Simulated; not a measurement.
## What other settings do to the phonons of Mg3TlN (built on the sites of a database entry of Ca3TlN)

Aim: a phonon run on Mg3TlN (built on the sites of a database entry of Ca3TlN) at the usual settings, then tests of other inputs against it.

Calculated with an electronic-structure code; DFT LDA, scalar-relativistic, plane waves, PAW.

The structure was built from a prototype and need not be the compound's stable phase.

## Step 1: The structure

It takes space group Pm-3m (No. 221, cubic). Conventional cell: a = 4.303 Å, b = 4.303 Å, c = 4.303 Å, α = 90.00°, β = 90.00°, γ = 90.00°. Nearest to Mg lie 2 N at 2.15 Å. Nearest to Tl lie 12 Mg at 3.04 Å. Nearest to N lie 6 Mg at 2.15 Å. Farther neighbours and most contacts between anions are not listed.

Structure file:

```cif
data_structure
_symmetry_space_group_name_H-M 'Pm-3m'
_symmetry_Int_Tables_number 221
_cell_length_a 4.3031
_cell_length_b 4.3031
_cell_length_c 4.3031
_cell_angle_alpha 90.000
_cell_angle_beta 90.000
_cell_angle_gamma 90.000
_cell_volume 79.68
loop_
_atom_site_label
_atom_site_type_symbol
_atom_site_symmetry_multiplicity
_atom_site_Wyckoff_symbol
_atom_site_fract_x
_atom_site_fract_y
_atom_site_fract_z
_atom_site_occupancy
Mg1 Mg 3 c 0.50000 0.50000 0.00000 1
Tl1 Tl 1 a 0.00000 0.00000 0.00000 1
N1 N 1 b 0.50000 0.50000 0.50000 1
```

## Step 2: Linear response at the zone centre

The cell comes from relaxations at this level that are not shown. The zone centre comes first: it holds the modes that light can see, as far as symmetry allows. No field response is asked, since the mesh shows no gap.

input.yaml reads:

```yaml
crystal:
  lattice:
    - [4.3030868595, 0.0, 0.0]
    - [0.0, 4.3030868595, 0.0]
    - [0.0, 0.0, 4.3030868595]
  atoms:
    - { symbol: Mg, position: [0.5, 0.5, 0.0] }
    - { symbol: Mg, position: [0.5, 0.0, 0.5] }
    - { symbol: Mg, position: [0.0, 0.5, 0.5] }
    - { symbol: Tl, position: [0.0, 0.0, 0.0] }
    - { symbol: "N", position: [0.5, 0.5, 0.5] }
kpoints:
  mp_grid: { grid: [8, 8, 8] }
hamiltonian:
  xc: lda
scf:
  occupations: { method: methfessel_paxton, width: 0.15 }
output:
  eigenvalues: true
phonons:
  method: dfpt
```

The run is started by

```
$ dft run input.yaml --threads 8 --pin off --max-ram 14336MiB --backend cpu --events-out ev --progress --plain --runs-dir out
```

Numbers of over 12 decimals in the logs are rounded to 6 here.

The program printed:

```text
zone centre: on kpoints.mp_grid the ground state, and the responses unless they are solved on pairs of k-points, stand on 125 of the mesh's 512 k-points, reduced under 8 symmetry operations, with k and −k counted as one. Each operation leaves every solved displacement unchanged or reverses it
Engine: dft, aarch64-unknown-linux-gnu
Pseudopotentials: kind: paw
Pseudopotential: Mg, paw, valence charge 10, recommended cutoff 420 eV (normal), Mg.paw
Pseudopotential: Tl, paw, valence charge 13, recommended cutoff 420 eV (normal), Tl.paw
Pseudopotential: N, paw, valence charge 5, recommended cutoff 420 eV (normal), N.paw
Functional definition: SPW92
  exchange = slater_x
  correlation = pw_c
Crystal: 5 atoms, lattice volume = 79.678 Å³
Basis set: ecut = 420 eV, 1551 PW (Γ), exchange–correlation on 60×60×60 points (8 copies of the dense FFT grid, shifted against one another)
Bands: 29, of which v1, the nominal top of the filled ones, is band 24 counted from 1 (23 counted from 0)
Symmetry: 48 space group operations
k-points: 125 of 512 (irreducible under 8 space group operations)
Non-local potential: Mg, projectors of the file, l = 0: 3, l = 1: 2, l = 2: 1
Non-local potential: Tl, projectors of the file, l = 0: 2, l = 1: 2, l = 2: 2, l = 3: 1
Non-local potential: N, projectors of the file, l = 0: 2, l = 1: 2, l = 2: 1
PAW form: soft (Blöchl's): semilocal exchange-correlation on the pseudo side does not see the compensation charge
PAW frozen core: Mg, regenerated for the run's functional, and the local potential with it (the file was generated under x = pbe(κ = 0.804, μ = 0.219515), c = pbe(β = 0.066725))
PAW frozen core: Tl, regenerated for the run's functional, and the local potential with it (the file was generated under x = pbe(κ = 0.804, μ = 0.219515), c = pbe(β = 0.066725))
PAW frozen core: N, regenerated for the run's functional, and the local potential with it (the file was generated under x = pbe(κ = 0.804, μ = 0.219515), c = pbe(β = 0.066725))
PAW one-centre angular grid: Mg, 110 points (default); XC on 64 Gauss nodes
PAW one-centre angular grid: Tl, 590 points (default); XC on 64 Gauss nodes
PAW one-centre angular grid: N, 110 points (default); XC on 64 Gauss nodes
Initial density: superposition of atomic densities (neutral atoms: chi_scale 0, normalization atom), corrected by the library's trained network
Initial wavefunctions: pseudopotential atomic-orbital guess
Functional: x = slater, c = lda
SCF iter   1: F=—  HF=-17227.469762 eV  |F-HF|=—  |Δ(HF+E_count)|=         —  Δρ=8.00e-3  dr2=3.38e-2  ethr=1.77e-3  ⟨swp⟩=5.6  Hψ=15974  notcnv=0
preconditioner: auto → Kerker (q_TF=auto, 2.507 Å⁻¹)  [metal: Δε(μ)=0.020 eV  Ē_g=11.469 eV  σ=0.150 eV  W_gap=0.11  n_scr=18 (ndim 8)  ℏωp=20.4 eV  f_vac=0.000  D(μ)=1.28/eV (n_scr^D=6)]
SCF iter   2: F=—  HF=-17227.452719 eV  |F-HF|=—  |Δ(HF+E_count)|=   1.70e-2  S|Δr|=    0.00e0  Δρ=3.14e-3  dr2=3.76e-3  ethr=7.05e-5  ⟨swp⟩=2.2  Hψ=7118  notcnv=0
preconditioner: auto → Resta (q_TF=auto, 2.507 Å⁻¹)  ε∞=4.2  [insulator: Δε(μ)=0.223 eV  Ē_g=11.475 eV  σ=0.150 eV  W_gap=0.54  n_scr=18 (ndim 8)  ℏωp=20.4 eV  f_vac=0.000  D(μ)=1.30/eV (n_scr^D=6)  ε∞_Penn≈4.2]
SCF iter   3: F=—  HF=-17227.451146 eV  |F-HF|=—  |Δ(HF+E_count)|=   1.57e-3  S|Δr|=    0.00e0  Δρ=9.22e-4  dr2=4.80e-4  ethr=7.82e-6  ⟨swp⟩=2.0  Hψ=5474  notcnv=0
SCF iter   4: F=—  HF=-17227.451090 eV  |F-HF|=—  |Δ(HF+E_count)|=   5.59e-5  S|Δr|=    0.00e0  Δρ=2.10e-4  dr2=3.45e-5  ethr=1.00e-6  ⟨swp⟩=1.7  Hψ=3865  notcnv=0
SCF iter   5: F=—  HF=-17227.451087 eV  |F-HF|=—  |Δ(HF+E_count)|=   3.36e-6  S|Δr|=    0.00e0  Δρ=3.80e-5  dr2=1.59e-6  ethr=7.19e-8  ⟨swp⟩=1.8  Hψ=4200  notcnv=0
SCF iter   6: F=—  HF=-17227.451086 eV  |F-HF|=—  |Δ(HF+E_count)|=   1.45e-6  S|Δr|=    0.00e0  Δρ=3.56e-6  dr2=1.01e-8  ethr=3.31e-9  ⟨swp⟩=2.4  Hψ=5469  notcnv=0
SCF iter   7: F=—  HF=-17227.451086 eV  |F-HF|=—  |Δ(HF+E_count)|=   4.73e-9  S|Δr|=    0.00e0  Δρ=5.82e-7  dr2=3.45e-10  ethr=2.10e-11  ⟨swp⟩=2.0  Hψ=6555  notcnv=0
SCF iter   8: F=—  HF=-17227.451086 eV  |F-HF|=—  |Δ(HF+E_count)|=  1.06e-10  S|Δr|=    0.00e0  Δρ=2.36e-7  dr2=4.09e-11  ethr=1.00e-12  ⟨swp⟩=2.0  Hψ=4962  notcnv=0
SCF iter   9: F=-17227.451086 eV  HF=-17227.451086 eV  |F-HF|=0.00e0  |Δ(HF+E_count)|=  3.64e-12  S|Δr|=    0.00e0  Δρ=3.01e-8  dr2=4.82e-13  ethr=1.00e-12  ⟨swp⟩=6.2  Hψ=15419  notcnv=0
SCF 1 converged in 9 iterations: F = -17227.451086 eV  dr2 = 4.82e-13
  greatest PAW one-centre occupation: 1.000 electrons in one spin orbital (limit 2), on the Mg atom at site 2 (counted from 0), in its partial waves of l = 1
DFPT response loops at Γ: preconditioner auto → Kerker (q_TF=auto, 2.507 Å⁻¹) (partly filled bands, converged f_vac=0.000); β = 1.00, the filter's whole step (`scf.mixing.beta` (0.50) is not read by the response loops under this deck's `scf.mixing.preconditioner`; to damp them name `kerker` or `kerker_dos`, under which they read `scf.mixing.beta`, and type it under 1.00, their step now; both keys bind the ground state too); Broyden in place of MSR1
SCF converged after 9 iterations
Stability not checked: this state was not tested for a lower state beside it, because cold or Methfessel-Paxton smearing, or corrected tetrahedra, fill the levels in a way that the test cannot read (fill_not_monotonic; see scf.lower_state_search)
Free energy (F): -17227.451086 eV
Harris-Foulkes:  -17227.451086 eV  (|F-HF|=0.00e0)
Internal energy: -17227.450470 eV  (E = F + TS)
E sigma→0 (E₀):  -17227.450932 eV
Entropy (-TS):   -0.000616 eV (-0.123 meV/atom)
Fermi energy:    9.877450 eV
Step filling:    the computed levels leave a gap of 0.0000 eV = 0.0 smearing widths at the electron count; against every level under it full and every level over it empty, smearing changes F+E_penalty+E_count by -1.545 meV and its σ→0 estimate by -1.391 meV
--- Per-component energies (eV) ---
  E_band       = -933.641449
  E_kinetic    = 697.294549
  E_local      = -5410.275218  (includes V_loc(G=0)·N_el)
  E_nonlocal   = 655.405376
  E_hartree    = 1920.067344
  E_xc         = -378.061179
  E_vxc        = -335.885143  (∫ρ·V_xc dr)
  E_paw        = -10799.488445  (= ΣΔE_a)
  E_vpaw       = -380.315840  (= ΣTr[D̂ρ^β])
  E_aug_tail   = 0.000138  (compensation charges beyond the density's cutoff)
  E_ewald      = -3912.782957
  E_core_change = 0.389921  (= ΣΔE_core)
  E_smearing   = -0.000616  (= −TS)
  E_closure    = 0.000000  (closes the sum)
  Σ components = -17227.451086   (vs F -17227.451086, Δ=0.00e0)
--- Band table (eV; the first three rows and the last of 125) ---
  k-point 0: bands = [... 20 lower, 5.9767, 5.9767, 11.2368, 11.2368, 11.2368, 11.5143, 11.5143, 13.3838, ... 1 higher]
  k-point 1: bands = [... 20 lower, 6.0377, 6.0377, 9.9567, 11.1155, 11.1155, 11.6201, 12.3241, 14.3003, ... 1 higher]
  k-point 2: bands = [... 20 lower, 6.1962, 6.1962, 8.5592, 10.7972, 10.7972, 11.9351, 13.1626, 15.3425, ... 1 higher]
  k-point 124: bands = [... 20 lower, 5.4950, 5.4950, 7.0538, 7.0538, 7.0538, 13.7543, 13.7543, 13.7543, ... 1 higher]
--- Phonons (Γ-DFPT): 4 representative perturbations + reference, on 125 of 512 k-points (Σ response iterations 12) ---
  k mesh reduced under 8 symmetry operations, with k and −k counted as one. Each operation leaves every solved displacement unchanged or reverses it
  ASR residual: 1.717e-5 → 0.000e0 eV/Å²; symmetrization residual: 2.624e-6 eV/Å²
  ASR residual per site (eV/Å²): 8.18e-6 8.18e-6 8.18e-6 1.72e-5 4.39e-6
  Γ frequencies (cm⁻¹): 0.00 0.00 0.00 134.37 134.37 134.37 204.29 204.29 204.29 298.31 298.31 298.31 448.57 448.57 448.57
  non-analytic LO–TO correction: not included (Born effective charges unavailable; polar crystals: no LO–TO splitting at Γ)
```

Wall time 17 s (8 threads of Arm Neoverse V2, shared host); peak memory 1.1 GiB; 2.1 min of CPU time.

In the SCF lines HF is the Harris–Foulkes energy and dr2 the Hartree energy of the density residual, in eV; the loop may stop once dr2 is under the threshold and the program's other checks hold. Hψ counts applications of the Hamiltonian.

Numbers from this step:

```
volume per atom                                         : 15.94 Å³
gap on the k-mesh                                       : 0 eV
sum-rule residual before enforcement                    : 1.72e-5 eV/Å²
point group                                             : m-3m
highest optical mode at the zone centre (no LO-TO term) : 448.6 cm⁻¹
lowest optical zone-centre mode                         : 134.4 cm⁻¹
```

Patterns of degenerate modes are one choice out of their space. Modes at Γ, with each element's share of the kinetic energy:

| mode | frequency (cm⁻¹) | symmetry | Mg % | Tl % | N % |
| --- | --- | --- | --- | --- | --- |
| 1 | 0.0 | acoustic | 25 | 70 | 5 |
| 2 | 0.0 | acoustic | 25 | 70 | 5 |
| 3 | 0.0 | acoustic | 25 | 70 | 5 |
| 4 | 134.4 | T1u | 59 | 29 | 12 |
| 5 | 134.4 | T1u | 59 | 29 | 12 |
| 6 | 134.4 | T1u | 59 | 29 | 12 |
| 7 | 204.3 | T2u | 100 | 0 | 0 |
| 8 | 204.3 | T2u | 100 | 0 | 0 |
| 9 | 204.3 | T2u | 100 | 0 | 0 |
| 10 | 298.3 | T1u | 84 | 0 | 16 |
| 11 | 298.3 | T1u | 84 | 0 | 16 |
| 12 | 298.3 | T1u | 84 | 0 | 16 |
| 13 | 448.6 | T1u | 33 | 0 | 67 |
| 14 | 448.6 | T1u | 33 | 0 | 67 |
| 15 | 448.6 | T1u | 33 | 0 | 67 |

Displacements in mode 6 (134.4 cm⁻¹), the largest set to 1:
```
Mg1  0.15 -0.59 -1.00
Mg2  0.15 -0.79 -0.75
Mg3  0.20 -0.59 -0.75
Tl4 -0.07  0.28  0.35
N5   0.17 -0.67 -0.85
```

Displacements in mode 15 (448.6 cm⁻¹), the largest set to 1:
```
Mg1  0.00  0.00 -0.53
Mg2  0.00 -0.14  0.01
Mg3  0.00  0.00  0.01
Tl4  0.00  0.00 -0.01
N5   0.00  0.27  1.00
```

Before it was imposed, the acoustic sum rule was missed by 1.7e-5 eV/Å². Small misses are needed for a sound result but don't prove that mesh and cutoff are converged. The lowest optical mode is real, 134 cm⁻¹.

## Step 3: The dispersion

Stability and thermal properties need the whole zone. Linear response on a 2×2×2 q mesh gives force constants as far as a supercell of that size would.

input.yaml, as its differences from that of step 2:

```diff
@@ -21 +21,8 @@
   method: dfpt
+  qmesh: [2, 2, 2]
+  temperatures: { t_max: 1000, t_step: 50 }
+  qpath:
+    path:
+      - [[0.0, 0.0, 0.0], [0.0, 0.5, 0.0], [0.5, 0.5, 0.0], [0.0, 0.0, 0.0], [0.5, 0.5, 0.5], [0.0, 0.5, 0.0]]
+      - [[0.5, 0.5, 0.5], [0.5, 0.5, 0.0]]
+    npoints: 10
```

The program printed:

```text
[...]
Crystal: 5 atoms, lattice volume = 79.678 Å³
Basis set: ecut = 420 eV, 1551 PW (Γ), exchange–correlation on 60×60×60 points (8 copies of the dense FFT grid, shifted against one another)
Bands: 29, of which v1, the nominal top of the filled ones, is band 24 counted from 1 (23 counted from 0)
Symmetry: 48 space group operations
k-points: 35 of 512
[...]
SCF iter   1: F=—  HF=-17227.469907 eV  |F-HF|=—  |Δ(HF+E_count)|=         —  Δρ=7.97e-3  dr2=3.37e-2  ethr=1.77e-3  ⟨swp⟩=5.8  Hψ=4486  notcnv=0
[...]
SCF iter   9: F=-17227.451086 eV  HF=-17227.451086 eV  |F-HF|=3.64e-12  |Δ(HF+E_count)|=  1.46e-11  S|Δr|=    0.00e0  Δρ=3.03e-8  dr2=5.09e-13  ethr=1.00e-12  ⟨swp⟩=6.2  Hψ=4319  notcnv=0
SCF 1 converged in 9 iterations: F = -17227.451086 eV  dr2 = 5.09e-13
[...]
iter 1 solved again at ethr=2.11e-8 eV; its pass at ethr=3.10e-3 eV (dr2=1.01e-5 eV) is discarded
SCF iter   1: F=—  HF=-17227.451084 eV  |F-HF|=—  |Δ(HF+E_count)|=         —  Δρ=2.89e-7  dr2=2.02e-11  ethr=2.11e-8  ⟨swp⟩=3.2  Hψ=7241  notcnv=0
eigensolver tolerance schedule: the retry pair's looser diagonalisation over-reported the residual by 502576.81 of it (diagonalisation noise at an unbounded share of the residual, at the tolerance the schedule requests for it); recorded, not acted on — ethr = c·dr2/N_el stays at c = 1.0e-1
[...]
SCF iter   2: F=—  HF=-17227.451086 eV  |F-HF|=—  |Δ(HF+E_count)|=   1.73e-6  S|Δr|=    0.00e0  Δρ=1.96e-7  dr2=9.08e-12  ethr=1.00e-12  ⟨swp⟩=3.5  Hψ=4540  notcnv=0
SCF iter   3: F=-17227.451086 eV  HF=-17227.451086 eV  |F-HF|=7.28e-12  |Δ(HF+E_count)|=  7.28e-12  S|Δr|=    0.00e0  Δρ=1.18e-7  dr2=3.45e-12  ethr=1.00e-12  ⟨swp⟩=2.0  Hψ=1993  notcnv=0
SCF 2 converged in 3 iterations: F = -17227.451086 eV  dr2 = 3.45e-12
[...]
phonons: the bands overlap, so this run is a metal and interpolates without the dipole-dipole term. If the crystal is really an insulator or semiconductor, its LO-TO splitting is missing
NSCF: frozen V_eff on 35 k-points
WARN: eigensolver did not converge (k=0): 1 band(s) unlocked after 20 sweeps at ethr=1.06e-12 eV (storage-precision floor; scheduled 1.00e-12 eV) (lowest unlocked band 28, counted from 0; max residual 1.13e-2 eV among the unlocked bands, 1.13e-2 eV over every band; other slots of this pass that fall short are told together in one closing line; warning suppressed until the next SCF loop or pass starts)
WARN: eigensolver did not converge in 3 slots of this pass, the one above among them; of largest residual over every band (k=0): 1 band(s) unlocked (lowest unlocked band 28, counted from 0; max residual 1.13e-2 eV among the unlocked bands, 1.13e-2 eV over every band); of lowest unlocked band (k=0): band 28
[...]
DFPT response loops at q = (0, 0, 0) (fractional): preconditioner auto → Kerker (q_TF=auto, 2.507 Å⁻¹) (partly filled bands, converged f_vac=0.000); β = 1.00, the filter's whole step (`scf.mixing.beta` (0.50) is not read by the response loops under this deck's `scf.mixing.preconditioner`; to damp them name `kerker` or `kerker_dos`, under which they read `scf.mixing.beta`, and type it under 1.00, their step now; both keys bind the ground state too); Broyden in place of MSR1
[...]
SCF converged after 9 iterations
[...]
Free energy (F): -17227.451086 eV
[...]
Internal energy: -17227.450470 eV  (E = F + TS)
E sigma→0 (E₀):  -17227.450932 eV
Entropy (-TS):   -0.000616 eV (-0.123 meV/atom)
Fermi energy:    9.877450 eV
[...]
--- Band table (eV; the first three rows and the last of 35) ---
  k-point 0: bands = [... 20 lower, 5.9767, 5.9767, 11.2368, 11.2368, 11.2368, 11.5143, 11.5143, 13.3838, ... 1 higher]
  k-point 1: bands = [... 20 lower, 6.0377, 6.0377, 9.9567, 11.1155, 11.1155, 11.6201, 12.3241, 14.3003, ... 1 higher]
  k-point 2: bands = [... 20 lower, 6.1962, 6.1962, 8.5592, 10.7972, 10.7972, 11.9351, 13.1626, 15.3425, ... 1 higher]
  k-point 34: bands = [... 20 lower, 5.4950, 5.4950, 7.0538, 7.0538, 7.0538, 13.7543, 13.7543, 13.7543, ... 1 higher]
--- Phonons (Γ-DFPT): 4 representative perturbations + reference (Σ response iterations 12) ---
  ASR residual: 2.225e-5 → 0.000e0 eV/Å²; symmetrization residual: 2.739e-6 eV/Å²
  ASR residual per site (eV/Å²): 7.23e-6 7.23e-6 7.23e-6 2.22e-5 3.97e-6
[...]
--- Phonons (arbitrary-q DFPT): 4 irreducible q on the 2×2×2 mesh ---
  q = [0.0000, 0.0000, 0.0000] (star 1, of the zone-centre solve; hermiticity 6.24e-7, symmetrization 3.20e-12): -0.00 -0.00 -0.00 134.37 134.37 134.37 204.29 204.29 204.29 298.31 298.31 298.31 448.57 448.57 448.57
  q = [0.0000, 0.0000, -0.5000] (star 3, 9 solved perturbations in 975 linear systems a pass and spin channel, the states on 125 of 512 k-point pairs; hermiticity 4.05e-7, symmetrization 2.94e-12): 68.87 68.87 82.65 156.67 156.67 196.09 201.37 220.19 220.19 254.75 254.75 320.21 389.48 447.33 447.33
[...]
sum rule: each row above includes the acoustic sum rule's correction from the zone centre's row sums; it moved no ω² by more than (0.28 cm⁻¹)²
  mesh force constants: q→R imaginary residual 5.93e-18; ASR residual 2.225e-5 → 0.000e0 eV/Å²; symmetrization residual 5.773e-15 eV/Å²
  interpolated dispersion: 62 rows × 15 modes
  density of states and harmonic sums: on the 14×14×14 q-mesh, interpolated from the force constants of a 2×2×2 supercell (no non-analytic term)
  largest difference from the sums on the solved wave vectors: F 8.95e-2 eV, S 1.22e-4 and C_V 3.22e-5 eV/K
  zero-point energy: 0.216779 eV/cell   skipped modes (ω ≤ 0): 3   left out of the sums: 7.29e-5 of the cell's modes: C_V's classical limit lies that fraction below 3 k_B per atom; for a crystal, a wire or a layer, F and S can be off by more, and a phonons.interpolated_qmesh denser along its periods is the remedy for the sampling
```

Run time: 79 s. Hardware: 8 threads; peak memory 1 GiB; 10 min of CPU time.

This step gave:

```
sum-rule residual before enforcement                       : 2.22e-5 eV/Å²
lowest frequency on the path                               : 0 cm⁻¹
highest frequency on the path or at a solved wavevector    : 457 cm⁻¹
mean frequency                                             : 233.1 cm⁻¹
Debye temperature (second moment)                          : 488 K
logarithmic mean frequency                                 : 196.3 cm⁻¹
lowest mode on the q mesh (acoustic modes at Γ apart)      : 67.03 cm⁻¹
zero-point energy per atom                                 : 43.36 meV
heat capacity at 300 K                                     : 22.05 J/(mol atoms K)
vibrational entropy at 300 K                               : 27.99 J/(mol atoms K)
edges of the widest gap between branches, on path and mesh : 82.7, 130.3 cm⁻¹
```

Frequencies (cm⁻¹) solved at each irreducible wavevector; negative means imaginary. Frequencies by wavevector, by row:

| q in reciprocal lattice units | star | mode 1 | mode 2 | mode 3 | mode 4 | mode 13 | mode 14 | mode 15 |
| --- | --- | --- | --- | --- | --- | --- | --- | --- |
| 0 0 0 | 1 | 0 | 0 | 0 | 134.4 | 448.6 | 448.6 | 448.6 |
| 0 0 -0.5 | 3 | 68.9 | 68.9 | 82.7 | 156.7 | 389.5 | 447.3 | 447.3 |
| 0 -0.5 -0.5 | 3 | 67 | 67 | 77.7 | 130.3 | 388.4 | 388.4 | 457 |
| -0.5 -0.5 -0.5 | 1 | 72.8 | 72.8 | 72.8 | 135.8 | 382.7 | 382.7 | 423.4 |

Symmetry leaves 4 wavevectors to solve. The lowest mode among them, the acoustic zeros apart, lies at q = (0, -0.5, -0.5) and is real, 67.0 cm⁻¹.

(Continued in part 2 of 2.)

[Logs are printed without paths, hosts, clocks, repeated set-up lines and the standing remarks that a program may print on its own settings, such as how far it seeks lower states.]

[Hosts, paths, dates, database ids (printed as entryN), source tags and the programs' standing remarks are cut or masked in the printed files.]
